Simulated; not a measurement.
## Residual resistivity of an alloy: Au(111) with 4 layers of random Au-Ti, 2x2

Aim: the residual resistivity of a random alloy, from Au(111) with 4 layers of random Au-Ti, 2x2 and longer regions.

Program: an electronic-structure code. Level of theory: plane-wave DFT, PBE, PAW files; ballistic transport by layer matching (Landauer), zero bias; PAW set soft_1. Results are calculated unless marked as measured.

**1. The structure**

The cell holds 40 atoms: 28 Au and 12 Ti. Cell: a = 5.768 Å, b = 5.768 Å, c = 23.605 Å, α = 93.5°, β = 86.5°, γ = 120.0°. It derives from Au. Regions: lead, 24 atoms (24 Au); scattering region, 16 atoms (12 Ti and 4 Au). The structure is stacked along c, and the current runs across the ab planes.

**2. With 4 alloy layers**

In 4 layers a share of 0.75 of the sites is given to Ti at random. The layers about the cell's end stay perfect and serve as the lead. Disorder leaves little or no symmetry, which makes such runs dear. Energies from -0.05 to 0.05 eV in steps of 0.05 eV are too few for the program's thermal sum, so it prints no conductance; for a metal the transmission near the Fermi level serves, at a fraction of the cost.

Input file input.yaml:

```yaml
crystal:
  lattice:
    - [5.7675164607, 0.0, 0.0]
    - [-2.8837582304, 4.9948157718, 0.0]
    - [1.4418791152, -0.8324692953, 23.5457873532]
  atoms:
    - { symbol: Au, position: [0.9916666667, 0.0083333333, 0.05] }
    - { symbol: Au, position: [0.9916666667, 0.5083333333, 0.05] }
    - { symbol: Au, position: [0.4916666667, 0.0083333333, 0.05] }
    - { symbol: Au, position: [0.4916666667, 0.5083333333, 0.05] }
    - { symbol: Au, position: [0.1416666667, 0.3583333333, 0.15] }
    - { symbol: Au, position: [0.1416666667, 0.8583333333, 0.15] }
    - { symbol: Au, position: [0.6416666667, 0.3583333333, 0.15] }
    - { symbol: Au, position: [0.6416666667, 0.8583333333, 0.15] }
    - { symbol: Au, position: [0.2916666667, 0.2083333333, 0.25] }
    - { symbol: Au, position: [0.2916666667, 0.7083333333, 0.25] }
    - { symbol: Au, position: [0.7916666667, 0.2083333333, 0.25] }
    - { symbol: Au, position: [0.7916666667, 0.7083333333, 0.25] }
    - { symbol: Ti, position: [0.9416666667, 0.0583333333, 0.35] }
    - { symbol: Au, position: [0.9416666667, 0.5583333333, 0.35] }
    - { symbol: Ti, position: [0.4416666667, 0.0583333333, 0.35] }
    - { symbol: Ti, position: [0.4416666667, 0.5583333333, 0.35] }
    - { symbol: Ti, position: [0.0916666667, 0.4083333333, 0.45] }
    - { symbol: Au, position: [0.0916666667, 0.9083333333, 0.45] }
    - { symbol: Ti, position: [0.5916666667, 0.4083333333, 0.45] }
    - { symbol: Ti, position: [0.5916666667, 0.9083333333, 0.45] }
    - { symbol: Ti, position: [0.2416666667, 0.2583333333, 0.55] }
    - { symbol: Ti, position: [0.2416666667, 0.7583333333, 0.55] }
    - { symbol: Au, position: [0.7416666667, 0.2583333333, 0.55] }
    - { symbol: Ti, position: [0.7416666667, 0.7583333333, 0.55] }
    - { symbol: Ti, position: [0.8916666667, 0.1083333333, 0.65] }
    - { symbol: Ti, position: [0.8916666667, 0.6083333333, 0.65] }
    - { symbol: Au, position: [0.3916666667, 0.1083333333, 0.65] }
    - { symbol: Ti, position: [0.3916666667, 0.6083333333, 0.65] }
    - { symbol: Au, position: [0.0416666667, 0.4583333333, 0.75] }
    - { symbol: Au, position: [0.0416666667, 0.9583333333, 0.75] }
    - { symbol: Au, position: [0.5416666667, 0.4583333333, 0.75] }
    - { symbol: Au, position: [0.5416666667, 0.9583333333, 0.75] }
    - { symbol: Au, position: [0.1916666667, 0.3083333333, 0.85] }
    - { symbol: Au, position: [0.1916666667, 0.8083333333, 0.85] }
    - { symbol: Au, position: [0.6916666667, 0.3083333333, 0.85] }
    - { symbol: Au, position: [0.6916666667, 0.8083333333, 0.85] }
    - { symbol: Au, position: [0.8416666667, 0.1583333333, 0.95] }
    - { symbol: Au, position: [0.8416666667, 0.6583333333, 0.95] }
    - { symbol: Au, position: [0.3416666667, 0.1583333333, 0.95] }
    - { symbol: Au, position: [0.3416666667, 0.6583333333, 0.95] }
kpoints:
  mp_grid: { grid: [5, 5, 1] }
hamiltonian:
  xc: pbe
  pseudopotentials: { kind: paw, paw: { folder: soft_1 } }
scf:
  occupations: { method: fermi_dirac, width: 0.1 }
output:
  transmission:
    leads: [[0, 4]]
    kmesh: [10, 10]
    e_range: [-0.05, 0.05]
    de: 0.05
  write_potential: true
  write_density: true
  volumetric_format: npy
```

Launch:

```console
$ dft run input.yaml --threads 4 --pin off --max-ram 15360MiB --backend cpu --events-out ev --progress --plain --runs-dir out
```

Numbers of over 12 decimals in the logs are rounded to 6 here.

Log:

```text
Engine: dft, x86_64-unknown-linux-gnu
Pseudopotentials: kind: paw
Pseudopotential: Au, paw, valence charge 19, recommended cutoff 420 eV (normal), soft_1/Au.paw
Pseudopotential: Ti, paw, valence charge 12, recommended cutoff 420 eV (normal), soft_1/Ti.paw
Functional definition: PBE
  parameter kappa = 0.804
  parameter beta = 0.066725
  exchange = pbe_x(kappa = kappa, mu = beta*pi^2/3)
  correlation = pbe_c(beta = beta)
Crystal: 40 atoms, lattice volume = 678.300 Å³
Basis set: ecut = 420 eV, 13321 PW (Γ)
Bands: 406, of which v1, the nominal top of the filled ones, is band 338 counted from 1 (337 counted from 0)
Symmetry: 2 space group operations
Space group: C2 (ITA 5), of the structure as read, at distance tolerance 8.8e-5 Å
k-points: 9 of 25 (time reversal used)
Non-local potential: Au, projectors of the file, l = 0: 3, l = 1: 2, l = 2: 2, l = 3: 1
Non-local potential: Ti, projectors of the file, l = 0: 3, l = 1: 2, l = 2: 3, l = 3: 1
PAW form: soft (Blöchl's): semilocal exchange-correlation on the pseudo side does not see the compensation charge
PAW one-centre angular grid: Au, 590 points (default); XC on 64 Gauss nodes
PAW one-centre angular grid: Ti, 590 points (default); XC on 64 Gauss nodes
Initial density: superposition of atomic densities (chi_scale 0.1, normalization cell, long waves of neutral atoms (reshape's long-wave potential 27.19 eV rms, cloud 2.96 Å wide))
Initial wavefunctions: pseudopotential atomic-orbital guess
Functional: x = pbe(κ = 0.804, μ = 0.219515), c = pbe(β = 0.066725)
SCF iter   1: F=—  HF=-398675.927554 eV  |F-HF|=—  |Δ(HF+E_count)|=         —  Δρ=6.41e-1  dr2=5.01e4  ethr=3.10e-3  ⟨swp⟩=4.0  Hψ=10526  notcnv=0  defer=30
preconditioner: auto → Kerker (q_TF=auto, 2.727 Å⁻¹)  [metal: Δε(μ)=0.005 eV  Ē_g=5.303 eV  σ=0.100 eV  W_gap=0.01  n_scr=250 (ndim 8)  ℏωp=26.9 eV  f_vac=0.000  D(μ)=44.76/eV (n_scr^D=482)]
SCF iter   2: F=—  HF=-398286.806561 eV  |F-HF|=—  |Δ(HF+E_count)|=    3.89e2  Δρ=1.45e-1  dr2=3.35e2  ethr=3.10e-3  ⟨swp⟩=6.4  Hψ=10158  notcnv=0  defer=85
SCF iter   3: F=—  HF=-398252.670636 eV  |F-HF|=—  |Δ(HF+E_count)|=    3.41e1  Δρ=7.77e-2  dr2=2.22e2  ethr=3.10e-3  ⟨swp⟩=3.9  Hψ=6832  notcnv=0  defer=269
SCF iter   4: F=—  HF=-398236.337048 eV  |F-HF|=—  |Δ(HF+E_count)|=    1.63e1  Δρ=2.76e-2  dr2=1.60e2  ethr=3.10e-3  ⟨swp⟩=11.1  Hψ=9630  notcnv=0  defer=258
SCF iter   5: F=—  HF=-398234.356877 eV  |F-HF|=—  |Δ(HF+E_count)|=    1.98e0  Δρ=1.04e-2  dr2=1.14e1  ethr=3.10e-3  ⟨swp⟩=10.0  Hψ=8904  notcnv=0  defer=184
SCF iter   6: F=—  HF=-398234.205067 eV  |F-HF|=—  |Δ(HF+E_count)|=   1.52e-1  Δρ=5.50e-3  dr2=2.84e0  ethr=1.69e-3  ⟨swp⟩=4.7  Hψ=5169  notcnv=0  defer=172
SCF iter   7: F=—  HF=-398234.135812 eV  |F-HF|=—  |Δ(HF+E_count)|=   6.93e-2  Δρ=8.16e-4  dr2=1.73e-2  ethr=4.20e-4  ⟨swp⟩=7.6  Hψ=5711  notcnv=0  defer=164
SCF iter   8: F=—  HF=-398234.133821 eV  |F-HF|=—  |Δ(HF+E_count)|=   1.99e-3  Δρ=4.48e-4  dr2=1.55e-2  ethr=2.55e-6  ⟨swp⟩=2.9  Hψ=4874  notcnv=0  defer=160
SCF iter   9: F=—  HF=-398234.133468 eV  |F-HF|=—  |Δ(HF+E_count)|=   3.53e-4  Δρ=1.39e-4  dr2=1.29e-3  ethr=2.30e-6  ⟨swp⟩=2.0  Hψ=3507  notcnv=0  defer=158
SCF iter  10: F=—  HF=-398234.133469 eV  |F-HF|=—  |Δ(HF+E_count)|=   5.52e-7  Δρ=2.58e-5  dr2=2.86e-5  ethr=1.90e-7  ⟨swp⟩=2.2  Hψ=3924  notcnv=0  defer=156
SCF iter  11: F=—  HF=-398234.133797 eV  |F-HF|=—  |Δ(HF+E_count)|=   3.28e-4  Δρ=8.41e-6  dr2=2.45e-6  ethr=4.23e-9  ⟨swp⟩=2.6  Hψ=4910  notcnv=0  defer=155
SCF iter  12: F=—  HF=-398234.133797 eV  |F-HF|=—  |Δ(HF+E_count)|=   8.20e-8  Δρ=2.58e-6  dr2=1.33e-7  ethr=3.62e-10  ⟨swp⟩=2.6  Hψ=4347  notcnv=0  defer=155
SCF iter  13: F=-398234.133797 eV  HF=-398234.133797 eV  |F-HF|=8.07e-8  |Δ(HF+E_count)|=   1.08e-8  Δρ=8.20e-7  dr2=8.28e-8  ethr=1.48e-11  ⟨swp⟩=10.3  Hψ=13198  notcnv=0
SCF 1 converged in 13 iterations: F = -398234.133797 eV  dr2 = 8.28e-8
  greatest PAW one-centre occupation: 1.000 electrons in one spin orbital (limit 2), on the Au atom at site 22 (counted from 0), in its partial waves of l = 0
transmission: 162 of 1560 steps passed
transmission: 315 of 1560 steps passed
[...]
transmission: 1560 of 1560 steps passed
SCF converged after 13 iterations
Free energy (F): -398234.133797 eV
Harris-Foulkes:  -398234.133797 eV  (|F-HF|=8.07e-8)
Internal energy: -398233.011827 eV  (E = F + TS)
E sigma→0 (E₀):  -398233.572812 eV
Entropy (-TS):   -1.121970 eV (-28.049 meV/atom)
Fermi energy:    18.673672 eV
--- Per-component energies (eV) ---
  E_band       = -8077.132006
  E_kinetic    = 19555.365896
  E_local      = -91166.774713  (includes V_loc(G=0)·N_el)
  E_nonlocal   = 3451.995634
  E_hartree    = 41161.105237
  E_xc         = -7436.026967
  E_vxc        = -9085.842896  (∫ρ·V_xc dr)
  E_paw        = -284975.482275  (= ΣΔE_a)
  E_vpaw       = -13154.064817  (= ΣTr[D̂ρ^β])
  E_aug_tail   = 0.046775  (compensation charges beyond the density's cutoff)
  E_ewald      = -78823.241414
  E_smearing   = -1.121970  (= −TS)
  E_closure    = -0.000000  (closes the sum)
  Σ components = -398234.133797   (vs F -398234.133797, Δ=0.00e0)
--- Band table (eV; the first three rows and the last of 9) ---
  k-point 0: bands = [... 334 lower, 18.5765, 18.6348, 18.7038, 18.7207, 18.8758, 18.9497, 19.0955, 19.1304, ... 64 higher]
  k-point 1: bands = [... 334 lower, 18.5019, 18.5579, 18.6114, 18.6598, 18.6997, 18.7277, 18.7953, 18.8446, ... 64 higher]
  k-point 2: bands = [... 334 lower, 18.4658, 18.5049, 18.5535, 18.5932, 18.6387, 18.7096, 18.7990, 18.8407, ... 64 higher]
  k-point 8: bands = [... 334 lower, 18.4785, 18.5159, 18.5413, 18.6020, 18.7066, 18.7471, 18.7858, 18.8809, ... 64 higher]
--- Transmission ---
  basis      : 253 plane waves across, 30 finite elements along
  points     : 52, standing for a mesh of 10 x 10
  energies   : 3 from -0.050000 to 0.050000 eV about the Fermi level, 0.050000 eV apart; the leads are filled to 0.000000 eV, and channels, transmission and decay are at 0.000000 eV
  crystal 0  : Au4, at the sites [0, 4], period 2.3546 Å, over 14.13 Å; its Hamiltonian steps by up to 17.2 meV
    offset         : up to 0.0000 Å between an atom of the period and one for which it stands
    channels       : 3.210000e0 a spin
    conductance    : none, the energies end too early or step too widely for 300 K: set another output.transmission.e_range or a lower de, or, where they end at an eighth of basis.ecutwfc, a higher one
  junction   : crystal 0 to crystal 0, 0.70 to 21.89 Å
    transmission   : 9.064080e-1 a spin
    conductance    : none, the energies end too early or step too widely for 300 K: set another output.transmission.e_range or a lower de, or, where they end at an eighth of basis.ecutwfc, a higher one
```

Run time: 8.7 min. Hardware: 4 threads of Intel Xeon Platinum 8488C (Sapphire Rapids), shared host; peak memory 5.5 GiB.

Reading the cycles: dr2 is the Hartree energy of the density residual (eV), the measure of convergence; HF is the Harris–Foulkes estimate of the energy, which meets the free energy F at convergence.

Numbers from this step:

```
free energy                                    : -398234.1338 eV
energy at zero smearing                        : -398233.5728 eV
Fermi energy                                   : 18.67 eV
cell area                                      : 28.81 Å²
transmission per spin nearest the Fermi level  : 0.9064
open channels per spin nearest the Fermi level : 3.21
step of the lead's potential                   : 17.2 meV
```

Per spin. The transmission, zone mean by energy, zero at the Fermi level:

| energy (eV) | transmission, zone mean |
| --- | --- |
| -0.0500 | 0.835 |
| 0.0000 | 0.906 |
| 0.0500 | 0.861 |

Per spin. The open channels, zone mean, lead stays at 3.21 for energy from -0.05 to 0.05 eV.

Transmission over k1 and k2. At 0.0000 eV from the Fermi level.

Ten even steps from '_' (0.20) to '@' (1.93):
```
++==--==..==__....==
::--==--::++==--++..
::==--%%**@@**..--..
==..::**==++==**==__
__==++@@++++++@@++==
==__==**==++==**::..
::..--..**@@**%%--==
::..++--==++::--==--
++==....__==..==--==
==++::::==__==::::++
```
Columns: k1 (b1) from -0.5 to 0.4; rows upwards: k2 (b2) from -0.5 to 0.4.

Open channels over k1 and k2. At 0.0000 eV from the Fermi level.

Ten even steps from '_' (3.00) to '@' (4.00):
```
__@@______@@________
____@@____@@________
______@@__@@________
____________________
@@@@@@@@______@@@@@@
____________________
__________@@__@@____
__________@@____@@__
__________@@______@@
@@________@@________
```
Columns: k1 (b1) from -0.5 to 0.4; rows upwards: k2 (b2) from -0.5 to 0.4.

Over the solved energies the transmission per spin lies between 0.835 and 0.906, out of 3.21 channels of the lead on average (up to 3.21).

**3. With 8 alloy layers**

In 8 layers a share of 0.75 of the sites is given to Ti at random. A fresh draw is used; the growth of the resistance with length is what counts.

System of this step: Au(111) with 8 layers of random Au-Ti, 2x2. The cell holds 56 atoms: 32 Au and 24 Ti. Cell: a = 5.768 Å, b = 5.768 Å, c = 33.006 Å, α = 87.5°, β = 92.5°, γ = 120.0°. It derives from Au. Regions: lead, 24 atoms (24 Au); scattering region, 32 atoms (8 Au and 24 Ti). The structure is stacked along c, and the current runs across the ab planes.

Input file input.yaml:

```yaml
crystal:
  lattice:
    - [5.7675164607, 0.0, 0.0]
    - [-2.8837582304, 4.9948157718, 0.0]
    - [-1.4418791152, 0.8324692953, 32.9641022945]
  atoms:
    - { symbol: Au, position: [0.005952381, 0.994047619, 0.0357142857] }
    - { symbol: Au, position: [0.005952381, 0.494047619, 0.0357142857] }
    - { symbol: Au, position: [0.505952381, 0.994047619, 0.0357142857] }
    - { symbol: Au, position: [0.505952381, 0.494047619, 0.0357142857] }
    - { symbol: Au, position: [0.1845238095, 0.3154761905, 0.1071428571] }
    - { symbol: Au, position: [0.1845238095, 0.8154761905, 0.1071428571] }
    - { symbol: Au, position: [0.6845238095, 0.3154761905, 0.1071428571] }
    - { symbol: Au, position: [0.6845238095, 0.8154761905, 0.1071428571] }
    - { symbol: Au, position: [0.3630952381, 0.1369047619, 0.1785714286] }
    - { symbol: Au, position: [0.3630952381, 0.6369047619, 0.1785714286] }
    - { symbol: Au, position: [0.8630952381, 0.1369047619, 0.1785714286] }
    - { symbol: Au, position: [0.8630952381, 0.6369047619, 0.1785714286] }
    - { symbol: Au, position: [0.0416666667, 0.9583333333, 0.25] }
    - { symbol: Ti, position: [0.0416666667, 0.4583333333, 0.25] }
    - { symbol: Ti, position: [0.5416666667, 0.9583333333, 0.25] }
    - { symbol: Ti, position: [0.5416666667, 0.4583333333, 0.25] }
    - { symbol: Ti, position: [0.2202380952, 0.2797619048, 0.3214285714] }
    - { symbol: Ti, position: [0.2202380952, 0.7797619048, 0.3214285714] }
    - { symbol: Ti, position: [0.7202380952, 0.2797619048, 0.3214285714] }
    - { symbol: Au, position: [0.7202380952, 0.7797619048, 0.3214285714] }
    - { symbol: Ti, position: [0.3988095238, 0.1011904762, 0.3928571429] }
    - { symbol: Ti, position: [0.3988095238, 0.6011904762, 0.3928571429] }
    - { symbol: Ti, position: [0.8988095238, 0.1011904762, 0.3928571429] }
    - { symbol: Au, position: [0.8988095238, 0.6011904762, 0.3928571429] }
    - { symbol: Ti, position: [0.0773809524, 0.9226190476, 0.4642857143] }
    - { symbol: Ti, position: [0.0773809524, 0.4226190476, 0.4642857143] }
    - { symbol: Au, position: [0.5773809524, 0.9226190476, 0.4642857143] }
    - { symbol: Ti, position: [0.5773809524, 0.4226190476, 0.4642857143] }
    - { symbol: Ti, position: [0.255952381, 0.244047619, 0.5357142857] }
    - { symbol: Ti, position: [0.255952381, 0.744047619, 0.5357142857] }
    - { symbol: Ti, position: [0.755952381, 0.244047619, 0.5357142857] }
    - { symbol: Ti, position: [0.755952381, 0.744047619, 0.5357142857] }
    - { symbol: Au, position: [0.4345238095, 0.0654761905, 0.6071428571] }
    - { symbol: Ti, position: [0.4345238095, 0.5654761905, 0.6071428571] }
    - { symbol: Au, position: [0.9345238095, 0.0654761905, 0.6071428571] }
    - { symbol: Ti, position: [0.9345238095, 0.5654761905, 0.6071428571] }
    - { symbol: Ti, position: [0.1130952381, 0.8869047619, 0.6785714286] }
    - { symbol: Ti, position: [0.1130952381, 0.3869047619, 0.6785714286] }
    - { symbol: Ti, position: [0.6130952381, 0.8869047619, 0.6785714286] }
    - { symbol: Ti, position: [0.6130952381, 0.3869047619, 0.6785714286] }
    - { symbol: Ti, position: [0.2916666667, 0.2083333333, 0.75] }
    - { symbol: Ti, position: [0.2916666667, 0.7083333333, 0.75] }
    - { symbol: Au, position: [0.7916666667, 0.2083333333, 0.75] }
    - { symbol: Au, position: [0.7916666667, 0.7083333333, 0.75] }
    - { symbol: Au, position: [0.4702380952, 0.0297619048, 0.8214285714] }
    - { symbol: Au, position: [0.4702380952, 0.5297619048, 0.8214285714] }
    - { symbol: Au, position: [0.9702380952, 0.0297619048, 0.8214285714] }
    - { symbol: Au, position: [0.9702380952, 0.5297619048, 0.8214285714] }
    - { symbol: Au, position: [0.1488095238, 0.8511904762, 0.8928571429] }
    - { symbol: Au, position: [0.1488095238, 0.3511904762, 0.8928571429] }
    - { symbol: Au, position: [0.6488095238, 0.8511904762, 0.8928571429] }
    - { symbol: Au, position: [0.6488095238, 0.3511904762, 0.8928571429] }
    - { symbol: Au, position: [0.3273809524, 0.1726190476, 0.9642857143] }
    - { symbol: Au, position: [0.3273809524, 0.6726190476, 0.9642857143] }
    - { symbol: Au, position: [0.8273809524, 0.1726190476, 0.9642857143] }
    - { symbol: Au, position: [0.8273809524, 0.6726190476, 0.9642857143] }
kpoints:
  mp_grid: { grid: [5, 5, 1] }
hamiltonian:
  xc: pbe
  pseudopotentials: { kind: paw, paw: { folder: soft_1 } }
scf:
  occupations: { method: fermi_dirac, width: 0.1 }
output:
  transmission:
    leads: [[0, 4]]
    kmesh: [10, 10]
    e_range: [-0.05, 0.05]
    de: 0.05
  write_potential: true
  write_density: true
  volumetric_format: npy
```

Log:

```text
[...]
Crystal: 56 atoms, lattice volume = 949.619 Å³
Basis set: ecut = 420 eV, 18659 PW (Γ)
Bands: 538, of which v1, the nominal top of the filled ones, is band 448 counted from 1 (447 counted from 0)
Symmetry: 1 space group operations
[...]
k-points: 13 of 25 (time reversal used)
[...]
SCF iter   1: F=—  HF=-481498.618800 eV  |F-HF|=—  |Δ(HF+E_count)|=         —  Δρ=7.08e-1  dr2=1.48e5  ethr=3.10e-3  ⟨swp⟩=5.0  Hψ=20310  notcnv=0
[...]
SCF iter  15: F=-480837.342028 eV  HF=-480837.342028 eV  |F-HF|=6.87e-9  |Δ(HF+E_count)|=   1.16e-9  Δρ=3.38e-7  dr2=7.45e-9  ethr=1.12e-11  ⟨swp⟩=9.8  Hψ=22711  notcnv=0
SCF 1 converged in 15 iterations: F = -480837.342028 eV  dr2 = 7.45e-9
[...]
transmission: 230 of 2288 steps passed
transmission: 458 of 2288 steps passed
[...]
transmission: 2288 of 2288 steps passed
SCF converged after 15 iterations
Free energy (F): -480837.342028 eV
[...]
Internal energy: -480835.418510 eV  (E = F + TS)
E sigma→0 (E₀):  -480836.380269 eV
Entropy (-TS):   -1.923518 eV (-34.349 meV/atom)
Fermi energy:    17.758357 eV
[...]
--- Band table (eV; the first three rows and the last of 13) ---
  k-point 0: bands = [... 444 lower, 17.7646, 17.7982, 17.8157, 17.8928, 17.9164, 17.9465, 18.0902, 18.1168, ... 86 higher]
  k-point 1: bands = [... 444 lower, 17.7099, 17.7322, 17.7643, 17.8080, 17.8128, 17.8552, 17.8781, 17.9207, ... 86 higher]
  k-point 2: bands = [... 444 lower, 17.5998, 17.6363, 17.6593, 17.7342, 17.7577, 17.7659, 17.8065, 17.8639, ... 86 higher]
  k-point 12: bands = [... 444 lower, 17.6480, 17.6718, 17.7071, 17.7673, 17.8247, 17.8411, 17.8617, 17.8999, ... 86 higher]
--- Transmission ---
  basis      : 253 plane waves across, 44 finite elements along
  points     : 52, standing for a mesh of 10 x 10
[...]
channels       : 3.210000e0 a spin
[...]
junction   : crystal 0 to crystal 0, 0.70 to 31.31 Å
    transmission   : 7.634664e-1 a spin
[...]
```

Wall time 14 min (4 threads); peak memory 10 GiB; 55 min of CPU time.

This step gave:

| Item | Value |
| --- | --- |
| free energy | -480837.3420 eV |
| energy at zero smearing | -480836.3803 eV |
| Fermi energy | 17.76 eV |
| transmission per spin nearest the Fermi level | 0.7635 |
| step of the lead's potential | 7.9 meV |

Per spin. The transmission, zone mean by energy, zero at the Fermi level:

| energy (eV) | transmission, zone mean |
| --- | --- |
| -0.0500 | 0.773 |
| 0.0000 | 0.763 |
| 0.0500 | 0.807 |

Over the solved energies the transmission per spin lies between 0.763 and 0.807, out of 3.21 channels of the lead on average (up to 3.21).

(Continued in part 2 of 2.)

[Logs are printed without paths, hosts, clocks, repeated set-up lines and the standing remarks that a program may print on its own settings, such as how far it seeks lower states.]

[Hosts, paths, dates, database ids (printed as entryN), source tags and the programs' standing remarks are cut or masked in the printed files.]
